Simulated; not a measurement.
# Amorphous B2O3: valence band and core levels, part 6 of 8

How wide do site differences make the core lines of amorphous B2O3?

DFT, PBE, plane-wave PAW, scalar-relativistic; PAW set soft_1.

So far. Step 5 (Dynamics at 300 K): Beyond half the shortest lattice vector, 4.0 Å, g(r) counts periodic images.

## (7) Valence states

First the ground state, then the DOS by atom and shell, which the cross sections turn into spectra.

The input, input.yaml:

```yaml
crystal:
  lattice:
    - [7.936535026, 0.0, 0.0]
    - [0.0, 7.936535026, 0.0]
    - [0.0, 0.0, 7.936535026]
  atoms:
    - { symbol: B, position: [0.4852802465, 0.752944723, 0.4467551711] }
    - { symbol: B, position: [0.3247322346, 1.2337694407, 0.2715296935] }
    - { symbol: B, position: [0.5103047527, 0.4345840739, 0.4487469064] }
    - { symbol: B, position: [0.2239648585, 0.1701363554, 0.7673314513] }
    - { symbol: B, position: [0.580654036, 0.2135242842, 0.0937023673] }
    - { symbol: B, position: [0.0019077728, 0.2327743118, 0.3417190158] }
    - { symbol: B, position: [0.6284536308, 0.7145956171, 0.1860664535] }
    - { symbol: B, position: [0.7778717836, 0.4688565288, 0.0784662191] }
    - { symbol: B, position: [0.9648151086, 0.4096999431, 0.8356578881] }
    - { symbol: B, position: [0.8251384448, 0.3769645046, 0.5579097873] }
    - { symbol: B, position: [0.1906780535, 0.6432101019, 0.8448942971] }
    - { symbol: B, position: [0.8420596183, 1.0617307229, 1.1321907911] }
    - { symbol: B, position: [0.4917236972, 0.6864438405, 0.9096829052] }
    - { symbol: B, position: [0.4712479461, 0.9946037188, 0.6398208432] }
    - { symbol: B, position: [-0.0064075388, 0.8741794645, 0.9253331788] }
    - { symbol: B, position: [0.7174310646, 0.8725451442, 0.7668206437] }
    - { symbol: O, position: [0.8865766621, 0.8785371652, 0.7901509895] }
    - { symbol: O, position: [0.4332009784, 0.5902600526, 0.4630084352] }
    - { symbol: O, position: [0.6259442168, 0.7320612821, 0.810537029] }
    - { symbol: O, position: [0.6879998625, 1.0816390486, 0.0532307258] }
    - { symbol: O, position: [0.4009914413, 0.8780218702, 0.5382086894] }
    - { symbol: O, position: [0.3679640728, 1.1157700744, 0.717963686] }
    - { symbol: O, position: [0.4153119747, 1.1783726076, 0.1332401599] }
    - { symbol: O, position: [-0.0380128186, 0.9529442695, 1.0755216344] }
    - { symbol: O, position: [-0.0254168027, 1.342504252, 0.4716728552] }
    - { symbol: O, position: [0.076198158, 0.5349975648, -0.2182558129] }
    - { symbol: O, position: [0.1492257972, 0.7995562196, -0.0902240827] }
    - { symbol: O, position: [0.9218567013, 0.4085165703, 1.0099712818] }
    - { symbol: O, position: [0.6120552881, 0.7970871649, 0.3387317899] }
    - { symbol: O, position: [0.6375029351, 1.0020951901, 0.6827022357] }
    - { symbol: O, position: [0.8252485241, 0.3813634534, 0.728499259] }
    - { symbol: O, position: [0.8634912689, 1.1479029898, 0.2805723882] }
    - { symbol: O, position: [-0.226161588, 0.629168611, 0.1471621085] }
    - { symbol: O, position: [0.677870695, 0.4107374472, 0.4733934036] }
    - { symbol: O, position: [0.4931595886, 0.7218395259, 1.0792489647] }
    - { symbol: O, position: [0.1561782519, 0.2029346516, 0.2705558491] }
    - { symbol: O, position: [0.4062699098, 0.3019009827, 0.4083995178] }
    - { symbol: O, position: [0.3594766005, 0.6026233202, -0.161120835] }
    - { symbol: O, position: [0.6276266744, 0.3796548644, 0.092217253] }
    - { symbol: O, position: [0.0882688853, 1.2240060361, 0.8218095741] }
kpoints:
  mp_grid: { grid: [2, 2, 2] }
scf:
  occupations: { method: fermi_dirac, width: 0.03 }
  n_extra_bands: 28
hamiltonian:
  xc: pbe
  pseudopotentials: { kind: paw, paw: { folder: soft_1 } }
output:
  forces: true
  stress: true
  dos:
    projected:
      site_lists:
        B: [0, 1, 2, 3, 4, 5, 6, 7, 8, 9, 10, 11, 12, 13, 14, 15]
        O: [16, 17, 18, 19, 20, 21, 22, 23, 24, 25, 26, 27, 28, 29, 30, 31, 32, 33, 34, 35, 36, 37, 38, 39]
    de: 0.05
    e_range: [-30, 12]
    method: { smearing: { sigma: 0.15, scheme: gaussian } }
  write_density: true
  write_potential: true
  elf: true
  volumetric_format: npy
```

Run with:

```sh
$ dft run input.yaml --threads 8 --pin off --max-ram 23552MiB --backend cpu --events-out ev --progress --plain --runs-dir out
```

Numbers of over 12 decimals in the logs are rounded to 6 here.

The program printed:

```text
[...]
Crystal: 40 atoms, lattice volume = 499.911 Å³
Basis set: ecut = 420 eV, 9771 PW (Γ), exchange–correlation on 108×108×108 points (8 copies of the dense FFT grid, shifted against one another)
Bands: 124, of which v1, the nominal top of the filled ones, is band 96 counted from 1 (95 counted from 0)
Symmetry: 1 space group operations
[...]
k-points: 8
[...]
SCF iter   1: F=—  HF=-16162.987496 eV  |F-HF|=—  |Δ(HF+E_count)|=         —  Δρ=1.18e-1  dr2=5.92e1  ethr=3.10e-3  ⟨swp⟩=6.0  Hψ=4213  notcnv=0  defer=51
[...]
SCF iter  11: F=-16145.428177 eV  HF=-16145.428177 eV  |F-HF|=1.12e-7  |Δ(HF+E_count)|=   6.04e-7  Δρ=3.53e-6  dr2=9.42e-8  ethr=5.21e-11  ⟨swp⟩=18.8  Hψ=9372  notcnv=0
SCF 1 converged in 11 iterations: F = -16145.428177 eV  dr2 = 9.42e-8
[...]
WARN: The input density's exchange-correlation potential varies sharply where the density is thin. Do not read a vacuum level from v_tot or v_xc, or from such a field of the output density. On a cell that repeats whose density bears no net charge and no dipole along the vacuum's axis use v_es (v_loc + v_h of the components); under efield.dipole_correction with no amplitude use v_es + v_field, which holds any external [...]
SCF converged after 11 iterations
Free energy (F): -16145.428177 eV
[...]
Internal energy: -16145.428177 eV  (E = F + TS)
E sigma→0 (E₀):  -16145.428177 eV
Fermi energy:    3.179251 eV
[...]
--- Forces (eV/Å), atoms counted from 1 ---
  atom   1  B     -0.00844748     0.00475719     0.01063245
  atom   2  B      0.00530025     0.00383035    -0.00347050
  atom   3  B     -0.01563021    -0.00418731     0.00314398
  atom   4  B      0.01946395    -0.00415582    -0.00676626
  atom   5  B     -0.00290661    -0.00708049     0.01154870
  atom   6  B      0.00032522    -0.00407869     0.00001710
  atom   7  B      0.00740695    -0.00291564    -0.00540266
  atom   8  B      0.00762986     0.00021312    -0.01439138
  atom   9  B      0.02693991    -0.01688852     0.00789702
  atom  10  B     -0.00127594     0.00241824     0.01354878
  atom  11  B     -0.00697478    -0.00754917     0.00482984
  atom  12  B     -0.00089745     0.00298468    -0.00928907
  atom  13  B      0.00069606    -0.00307715     0.00342981
  atom  14  B     -0.01807047     0.02586514     0.00859596
  atom  15  B      0.00819006     0.00372401    -0.00931762
  atom  16  B      0.00672948     0.00280875    -0.00149846
  atom  17  O     -0.00260807     0.00195472    -0.00044128
  atom  18  O      0.00424394     0.00335516    -0.00155952
  atom  19  O     -0.00258557     0.00015535     0.00401434
  atom  20  O     -0.00136955     0.00322245    -0.00285147
  atom  21  O      0.00231696    -0.01490259    -0.01097962
  atom  22  O      0.02313020    -0.00647063    -0.00792034
  atom  23  O     -0.00192897    -0.00271126     0.00135441
  atom  24  O     -0.00167436     0.00200621     0.00786908
  atom  25  O     -0.00403666     0.00837120     0.00437697
  atom  26  O      0.00394526     0.00697502    -0.00894537
  atom  27  O     -0.00018006    -0.00061037     0.00087088
  atom  28  O     -0.02563520     0.00810041     0.01245648
  atom  29  O      0.00481293    -0.00030777    -0.00126360
  atom  30  O      0.01046663    -0.00429924    -0.00615165
  atom  31  O     -0.00987691    -0.00072981    -0.00526868
  atom  32  O      0.00797554     0.00132198     0.00317337
  atom  33  O     -0.00416492    -0.00078860     0.00541441
  atom  34  O      0.00776720     0.00556400    -0.01990699
  atom  35  O     -0.00112462    -0.00271012    -0.00035379
  atom  36  O     -0.00645523    -0.00297866    -0.00074912
  atom  37  O      0.00455106    -0.00091247     0.00270471
  atom  38  O      0.00325807     0.00177989    -0.00125289
  atom  39  O     -0.00194856    -0.00207279     0.00377365
  atom  40  O     -0.03736294     0.00003442     0.00810075
  max |Σ_I F_I| component: 2.76e-5 eV/Å
--- Stress (GPa, compression-positive) ---
        0.465198       0.759830       0.536817
        0.759835       0.921840      -0.169645
        0.536807      -0.169653       1.783135
  P = ⅓ Tr σ = 1.0567 GPa (10.567 kbar)
--- Band table (eV; the first three rows and the last of 8) ---
  k-point 0: bands = [... 92 lower, -0.0745, 0.0294, 0.2363, 0.3660, 5.9518, 6.0248, 6.2342, 6.6780, ... 24 higher]
  k-point 1: bands = [... 92 lower, -0.0770, 0.0046, 0.2491, 0.3670, 5.9711, 6.1955, 6.4477, 6.7809, ... 24 higher]
  k-point 2: bands = [... 92 lower, -0.1147, 0.0130, 0.2432, 0.3431, 6.1021, 6.2496, 6.4856, 6.6371, ... 24 higher]
  k-point 7: bands = [... 92 lower, -0.0958, -0.0150, 0.2657, 0.3600, 6.0778, 6.4611, 6.5157, 6.8379, ... 24 higher]
```

The job ended after 8.9 s (8 threads of Arm Neoverse V2, shared host; peak memory 2.3 GiB; 67 s of CPU time).

A gap read on the k-mesh alone can miss the band edges.

This step gave:

```yaml
pressure: 1.057 GPa
gap_on_the_k_mesh: 5.567 eV
zero_of_energy: valence-band maximum
share_of_occupied_states_in_no_projected_shell: 0.0079 of the occupied states in the window
```

The DOS has structure finer than the step of the table below, so its rows give means over 1 eV, whole bins alone (the curve runs from -22.6 to 10.2 eV). Peaks (eV: height): total -18.0: 29.5, -6.4: 16.8, -5.9: 19.0, -1.1: 33.2; O 2p -9.8: 5.23, -5.9: 13.0, -1.1: 31.7; B 2p -18.0: 8.16, -5.9: 5.20, 6.6: 10.4, 7.5: 9.12; B 2s -19.6: 3.30, -8.6: 2.52, 7.8: 1.44, 9.5: 2.73; O 2s -20.7: 4.57, -18.0: 20.5.

DOS against E, zero at the valence-band maximum; means over each step; values in states/eV/cell:

| E (eV) | total | O 2p | B 2p | B 2s | O 2s |
| --- | --- | --- | --- | --- | --- |
| -22 | 0 | 0 | 0 | 0 | 0 |
| -21 | 1.89 | 0.0380 | 0.231 | 0.352 | 1.26 |
| -20 | 10.1 | 0.314 | 1.01 | 2.13 | 6.55 |
| -19 | 15.4 | 0.450 | 2.94 | 1.66 | 10.2 |
| -18 | 19.6 | 0.300 | 5.22 | 0.379 | 13.6 |
| -17 | 1.01 | 0.0147 | 0.275 | 0.0122 | 0.703 |
| -16 | 0 | 0 | 0 | 0 | 0 |
| -15 | 0 | 0 | 0 | 0 | 0 |
| -14 | 0 | 0 | 0 | 0 | 0 |
| -13 | 0 | 0 | 0 | 0 | 0 |
| -12 | 0 | 0 | 0 | 0 | 0 |
| -11 | 0 | 0 | 0 | 0 | 0 |
| -10 | 2.00 | 1.45 | 0.185 | 0.337 | 0.0114 |
| -9 | 7.62 | 5.48 | 0.506 | 1.47 | 0.0878 |
| -8 | 10.4 | 7.27 | 1.47 | 1.36 | 0.178 |
| -7 | 13.3 | 9.01 | 3.29 | 0.619 | 0.162 |
| -6 | 13.5 | 9.24 | 3.56 | 0.321 | 0.201 |
| -5 | 5.69 | 3.87 | 1.50 | 0.0489 | 0.190 |
| -4 | 14.5 | 10.5 | 3.28 | 0.0597 | 0.552 |
| -3 | 17.3 | 13.8 | 2.53 | 0.0843 | 0.742 |
| -2 | 23.3 | 20.9 | 1.44 | 0.0754 | 0.696 |
| -1 | 28.8 | 27.4 | 0.542 | 0.0515 | 0.462 |
| 0 | 7.58 | 7.31 | 0.121 | 0.00769 | 0.0764 |
| 1 | 0 | 0 | 0 | 0 | 0 |
| 2 | 0 | 0 | 0 | 0 | 0 |
| 3 | 0 | 0 | 0 | 0 | 0 |
| 4 | 0 | 0 | 0 | 0 | 0 |
| 5 | 0.317 | 0.0444 | 0.202 | 0.0365 | 0.0131 |
| 6 | 8.71 | 1.30 | 5.97 | 0.656 | 0.314 |
| 7 | 13.1 | 2.35 | 8.19 | 1.01 | 0.577 |
| 8 | 12.4 | 2.36 | 6.89 | 1.12 | 0.644 |
| 9 | 9.39 | 1.29 | 3.51 | 1.57 | 0.760 |

Sums over each group's atoms; a table of it gives point samples, which can step over narrow peaks. The DOS of the group by E, zero at the valence-band maximum; values in states/eV:

| E (eV) | O: O 2p | B: B 2p | B: B 2s | O: O 2s |
| --- | --- | --- | --- | --- |
| -22 | 0 | 0 | 0 | 0 |
| -21 | 0.00728 | 0.0443 | 0.0677 | 0.242 |
| -20 | 0.346 | 1.06 | 2.43 | 7.18 |
| -19 | 0.440 | 2.82 | 1.58 | 9.68 |
| -18 | 0.327 | 7.26 | 0.207 | 18.3 |
| -17 | 1.2e-4 | 0.00221 | 8.9e-5 | 0.00567 |
| -16 | 0 | 0 | 0 | 0 |
| -15 | 0 | 0 | 0 | 0 |
| -14 | 0 | 0 | 0 | 0 |
| -13 | 0 | 0 | 0 | 0 |
| -12 | 0 | 0 | 0 | 0 |
| -11 | 0 | 0 | 0 | 0 |
| -10 | 2.14 | 0.274 | 0.497 | 0.0168 |
| -9 | 6.21 | 0.472 | 1.74 | 0.0885 |
| -8 | 7.76 | 1.56 | 1.46 | 0.186 |
| -7 | 8.98 | 3.37 | 0.563 | 0.158 |
| -6 | 12.4 | 4.94 | 0.324 | 0.266 |
| -5 | 3.96 | 1.61 | 0.0257 | 0.171 |
| -4 | 10.2 | 3.20 | 0.0558 | 0.532 |
| -3 | 14.1 | 2.66 | 0.0998 | 0.793 |
| -2 | 23.3 | 1.61 | 0.0801 | 0.784 |
| -1 | 30.7 | 0.577 | 0.0533 | 0.480 |
| 0 | 9.18 | 0.140 | 0.00623 | 0.0643 |
| 1 | 0 | 0 | 0 | 0 |
| 2 | 0 | 0 | 0 | 0 |
| 3 | 0 | 0 | 0 | 0 |
| 4 | 0 | 0 | 0 | 0 |
| 5 | 0 | 0 | 5.9e-6 | 0 |
| 6 | 1.10 | 5.36 | 0.722 | 0.352 |
| 7 | 1.92 | 6.63 | 0.892 | 0.501 |
| 8 | 2.63 | 7.48 | 1.05 | 0.641 |
| 9 | 1.54 | 3.92 | 1.44 | 0.683 |
| 10 | 0.413 | 1.35 | 1.51 | 0.742 |

Simulated valence spectra by photon energy, shown to 13 eV, since a deeper line would dwarf them at some energies; the 100 % can be that line's tail at the edge; this run's widths, added to any smearing of the DOS itself: Gaussian 0.45 eV, Lorentzian 0.05 eV. The intensity by binding energy, zero at the valence-band maximum; values in % of the maximum within 13 eV:

| binding energy (eV) | 21.2 eV | 40.8 eV | 100 eV | 1486.7 eV | 5414.7 eV |
| --- | --- | --- | --- | --- | --- |
| -1.0 | 0.492 | 0.488 | 0.488 | 0.536 | 0.522 |
| -0.5 | 2.22 | 2.22 | 2.21 | 2.06 | 1.63 |
| 0.0 | 26.8 | 26.8 | 26.6 | 23.6 | 17.1 |
| 0.5 | 61.3 | 61.4 | 61.4 | 59.5 | 49.6 |
| 1.0 | 98.1 | 98.1 | 98.1 | 97.0 | 83.1 |
| 1.5 | 87.1 | 86.8 | 87.0 | 94.0 | 89.9 |
| 2.0 | 76.4 | 75.2 | 75.6 | 92.2 | 99.6 |
| 2.5 | 61.2 | 59.1 | 59.4 | 81.1 | 95.9 |
| 3.0 | 53.2 | 50.3 | 50.5 | 74.9 | 93.7 |
| 3.5 | 44.3 | 40.9 | 40.8 | 61.9 | 78.6 |
| 4.0 | 42.8 | 38.6 | 38.1 | 55.0 | 67.9 |
| 4.5 | 29.6 | 26.3 | 25.8 | 36.8 | 45.3 |
| 5.0 | 16.3 | 14.3 | 13.9 | 19.2 | 23.0 |
| 5.5 | 20.9 | 18.5 | 17.9 | 21.8 | 23.5 |
| 6.0 | 43.4 | 37.9 | 36.4 | 39.6 | 38.3 |
| 6.5 | 43.1 | 37.7 | 36.2 | 38.9 | 36.5 |
| 7.0 | 38.2 | 33.6 | 32.3 | 35.7 | 34.1 |
| 7.5 | 32.7 | 29.6 | 29.0 | 36.6 | 38.7 |
| 8.0 | 30.2 | 28.2 | 28.1 | 39.0 | 43.3 |
| 8.5 | 30.2 | 28.9 | 29.2 | 41.2 | 45.4 |
| 9.0 | 22.8 | 22.1 | 22.4 | 31.6 | 34.3 |
| 9.5 | 6.99 | 6.74 | 6.80 | 9.11 | 9.51 |
| 10.0 | 7.61 | 7.25 | 7.28 | 9.31 | 9.40 |
| 10.5 | 0.485 | 0.466 | 0.475 | 0.786 | 0.985 |
| 11.0 | 0.171 | 0.167 | 0.176 | 0.431 | 0.653 |
| 11.5 | - | 0.118 | 0.129 | 0.400 | 0.650 |
| 12.0 | - | 0.0933 | 0.106 | 0.407 | 0.695 |
| 12.5 | - | 0.0784 | 0.0935 | 0.438 | 0.773 |

Maxima picked by a test of local sharpness, so broad peaks and shoulders can be missing; peaks within 0.45 eV of a curve's cut are left out. Valence peaks, by row:

| photon energy (eV) | binding energy (eV) | height (% of the maximum within 13 eV) | main shell | its share (%) |
| --- | --- | --- | --- | --- |
| 21.2 | 9.806 | 10 | O 2p | 85.39 |
| 21.2 | 8.606 | 30.83 | O 2p | 85.41 |
| 21.2 | 6.106 | 44.24 | O 2p | 78.6 |
| 21.2 | 3.706 | 45.07 | O 2p | 84.18 |
| 21.2 | 1.106 | 100 | O 2p | 98.54 |
| 40.8 | 18.16 | 22.38 | O 2s | 69.98 |
| 40.8 | 9.806 | 9.54 | O 2p | 89.94 |
| 40.8 | 8.656 | 29.6 | O 2p | 89.45 |
| 40.8 | 8.056 | 28.25 | O 2p | 89.5 |
| 40.8 | 6.106 | 38.69 | O 2p | 90.27 |
| 40.8 | 3.656 | 41.27 | O 2p | 92.49 |
| 40.8 | 1.106 | 100 | O 2p | 98.97 |
| 100 | 19.51 | 38.25 | O 2s | 84.19 |
| 100 | 18.16 | 58.56 | O 2s | 93.34 |
| 100 | 9.806 | 9.57 | O 2p | 88.84 |
| 100 | 8.656 | 29.97 | O 2p | 87.53 |
| 100 | 6.106 | 37.12 | O 2p | 93.24 |
| 100 | 1.106 | 100 | O 2p | 98.06 |
| 1487 | 19.46 | 504.9 | O 2s | 95.93 |
| 1487 | 18.16 | 825.9 | O 2s | 99.36 |
| 1487 | 9.806 | 12.21 | O 2p | 52.73 |
| 1487 | 8.656 | 42.43 | O 2p | 46.81 |
| 1487 | 6.106 | 40.4 | O 2p | 64.86 |
| 1487 | 2.656 | 81.48 | O 2p | 50.52 |
| 1487 | 1.856 | 93.84 | O 2p | 61.53 |
| 1487 | 1.156 | 100 | O 2p | 74.02 |
| 5415 | 19.46 | 972.4 | O 2s | 97.02 |
| 5415 | 18.16 | 1605 | O 2s | 99.61 |
| 5415 | 9.806 | 12.28 | B 2s | 54.01 |
| 5415 | 8.656 | 46.63 | B 2s | 47.73 |
| 5415 | 6.106 | 38.9 | O 2s | 55.52 |
| 5415 | 2.756 | 99.13 | O 2s | 78.58 |
| 5415 | 1.956 | 100 | O 2s | 71.03 |

The intensity has structure finer than the step of the table below, so its rows give means over 1 eV, whole bins alone (the curve runs from -22.6 to 1.47 eV). Peaks (eV: height): B K -18.1: 99.8, -6.1: 65.4, -4.0: 54.3; B K, E along x -18.1: 140, -6.0: 89.7; B K, E along y -18.1: 83.1, -6.4: 64.0, -4.1: 68.8; B K, E along z -18.1: 76.2, -6.1: 53.3, -4.0: 77.3; O K -6.2: 36.2, -1.1: 100.0.

Shapes are the site's partial DOS without matrix elements, which overweights lines from ligand s bands. The intensity by emission energy less the core level's binding energy, zero at the valence-band maximum; means over each step; 7 of 8 lines; values in % of the unpolarised maximum:

| emission energy less the core level's binding energy (eV) | B K | B K, E along x | B K, E along y | B K, E along z | O K | O K, E along x | O K, E along y |
| --- | --- | --- | --- | --- | --- | --- | --- |
| -22 | 0.212 | 0.304 | 0.174 | 0.159 | 0.0505 | 0.0608 | 0.0468 |
| -21 | 3.85 | 6.72 | 2.67 | 2.15 | 0.218 | 0.340 | 0.195 |
| -20 | 18.1 | 24.0 | 16.2 | 14.1 | 1.13 | 1.56 | 0.986 |
| -19 | 50.1 | 71.4 | 42.2 | 36.7 | 1.61 | 2.27 | 1.24 |
| -18 | 79.1 | 109 | 63.3 | 65.2 | 1.08 | 1.64 | 0.750 |
| -17 | 8.77 | 10.0 | 5.71 | 10.6 | 0.197 | 0.255 | 0.132 |
| -16 | 0.390 | 0.510 | 0.309 | 0.350 | 0.0977 | 0.113 | 0.0895 |
| -15 | 0.192 | 0.249 | 0.160 | 0.168 | 0.110 | 0.125 | 0.103 |
| -14 | 0.137 | 0.173 | 0.119 | 0.120 | 0.136 | 0.156 | 0.127 |
| -13 | 0.123 | 0.151 | 0.111 | 0.108 | 0.181 | 0.213 | 0.169 |
| -12 | 0.137 | 0.166 | 0.126 | 0.119 | 0.268 | 0.328 | 0.248 |
| -11 | 0.222 | 0.284 | 0.208 | 0.173 | 0.566 | 0.750 | 0.521 |
| -10 | 3.11 | 4.74 | 3.07 | 1.54 | 5.70 | 8.49 | 5.35 |
| -9 | 9.04 | 12.6 | 7.77 | 6.79 | 19.2 | 28.8 | 15.8 |
| -8 | 25.6 | 36.5 | 21.2 | 19.2 | 27.0 | 34.7 | 24.1 |
| -7 | 53.1 | 70.5 | 49.7 | 39.0 | 32.2 | 40.2 | 27.5 |
| -6 | 56.8 | 75.3 | 49.3 | 45.9 | 31.8 | 37.4 | 27.7 |
| -5 | 28.9 | 12.9 | 31.7 | 42.2 | 18.0 | 16.2 | 16.2 |
| -4 | 51.1 | 16.3 | 64.2 | 73.0 | 36.3 | 30.4 | 41.4 |
| -3 | 41.9 | 17.3 | 53.1 | 55.4 | 50.6 | 49.4 | 51.9 |
| -2 | 24.4 | 14.2 | 30.5 | 28.6 | 75.7 | 66.5 | 76.1 |
| -1 | 9.47 | 6.09 | 11.0 | 11.3 | 90.3 | 71.5 | 97.0 |
| 0 | 2.41 | 1.57 | 3.54 | 2.11 | 30.6 | 28.6 | 36.7 |

Shapes are the site's partial DOS without matrix elements, which overweights lines from ligand s bands. Emission peaks, by row:

| line | energy (eV) | height (%) |
| --- | --- | --- |
| B K | -18.16 | 100 |
| B K | -9.806 | 5.07 |
| B K | -6.106 | 65.44 |
| B K | -4.056 | 54.3 |
| B K, E along x | -20.66 | 13.22 |
| B K, E along x | -18.16 | 140.2 |
| B K, E along x | -9.806 | 7.779 |
| B K, E along x | -6.656 | 79.13 |
| B K, E along x | -6.006 | 90 |
| B K, E along x | -3.856 | 17.64 |
| B K, E along x | -2.656 | 19.06 |
| B K, E along y | -18.16 | 83.33 |
| B K, E along y | -9.806 | 5.037 |
| B K, E along y | -6.456 | 64.1 |
| B K, E along y | -4.106 | 68.83 |
| B K, E along z | -18.16 | 76.46 |
| B K, E along z | -6.106 | 53.47 |
| B K, E along z | -4.006 | 77.37 |
| O K | -9.756 | 8.421 |
| O K | -6.256 | 36.24 |
| O K | -1.106 | 100 |
| O K, E along x | -9.756 | 12.59 |
| O K, E along x | -8.706 | 38.8 |
| O K, E along x | -6.656 | 42.91 |
| O K, E along x | -1.006 | 76.54 |
| O K, E along y | -9.806 | 7.997 |
| O K, E along y | -6.206 | 32.34 |
| O K, E along y | -1.156 | 110.2 |
| O K, E along z | -6.206 | 34.98 |
| O K, E along z | -1.156 | 114.4 |

Table of broadened DOS, unweighted empty DOS by E, zero at the valence-band maximum; read off at these points:

E (eV), broadened DOS, unweighted empty DOS (states/eV/cell) and a bar:
```
    4.500        0.0 
    4.750        0.0 
    5.000        0.1 
    5.250        1.1 ##
    5.500        3.9 ########
    5.750        6.8 ##############
    6.000        8.3 ##################
    6.250       10.5 ######################
    6.500       13.1 ############################
    6.669       13.6 #############################
    6.750       13.3 ############################
    7.000       12.1 ##########################
    7.250       12.7 ###########################
    7.500       14.0 ##############################
    7.669       14.2 ##############################
    7.750       14.0 ##############################
    8.000       12.6 ###########################
    8.250       10.6 ######################
    8.500        9.3 ####################
    8.750        9.3 ####################
    9.000        9.5 ####################
    9.250        9.5 ####################
    9.500        9.5 ####################
```

Valence density in the ab plane at fractional z = 0.076, with atoms of B and O within 0.2 Å of it. It is the smooth field of the valence electrons, not physical close to the nuclei.

Values in e/Å³, 12 rows by 16 columns, each cell a mean:
```
3.3 0.4 0.0 0.0 0.0 0.0 0.0 0.0 0.0 0.1 0.2 0.2 0.2 0.4 2.7 6.8
0.8 0.2 0.0 0.0 0.0 0.0 0.1 0.2 0.2 0.1 0.1 0.0 0.0 0.1 0.6 1.4
0.1 0.1 0.1 0.0 0.0 0.1 0.5 2.7 3.1 0.9 0.2 0.1 0.1 0.1 0.1 0.1
0.0 0.0 0.0 0.0 0.0 0.1 0.8 4.5 5.2 1.4 0.4 0.5 0.9 0.5 0.1 0.0
0.0 0.0 0.0 0.0 0.0 0.0 0.2 0.6 0.7 0.3 0.2 0.8 1.8 1.0 0.2 0.0
0.1 0.0 0.0 0.0 0.0 0.0 0.0 0.0 0.1 0.1 0.2 0.6 1.0 0.7 0.3 0.2
0.3 0.1 0.0 0.0 0.0 0.0 0.0 0.0 0.3 1.8 2.7 1.4 0.6 1.0 1.7 1.3
0.3 0.0 0.0 0.0 0.0 0.0 0.0 0.1 0.6 3.7 5.7 1.9 0.5 0.6 1.3 1.1
0.1 0.0 0.0 0.0 0.0 0.2 0.4 0.5 0.5 1.2 1.4 0.5 0.1 0.1 0.2 0.2
0.0 0.0 0.0 0.0 0.1 0.6 2.4 2.1 0.9 0.6 1.0 0.7 0.3 0.1 0.1 0.0
0.1 0.0 0.0 0.0 0.1 0.3 1.2 1.0 0.4 0.8 3.6 4.7 1.6 0.5 0.3 0.2
1.1 0.2 0.0 0.0 0.0 0.0 0.1 0.1 0.1 0.4 2.4 3.3 1.3 0.7 1.4 2.3
```
Columns run along a (7.9 Å), rows up along b (7.9 Å). Atoms in or near the plane, at fractional coordinates: B at (0.58, 0.21), B at (0.78, 0.47), O at (0.69, 0.08), O at (0.96, 0.95), O at (0.49, 0.72), O at (0.63, 0.38).

[end of part 6 of 8]

[Logs are printed without paths, hosts, clocks, repeated set-up lines and the standing remarks that a program may print on its own settings, such as how far it seeks lower states.]

[Hosts, paths, dates, database ids (printed as entryN), source tags and the programs' standing remarks are cut or masked in the printed files.]

[Maps of the electrostatic potential energy from the program leave out the sawtooth potential of an applied field or a dipole correction, so their vacuum need not be flat; work functions include it.]
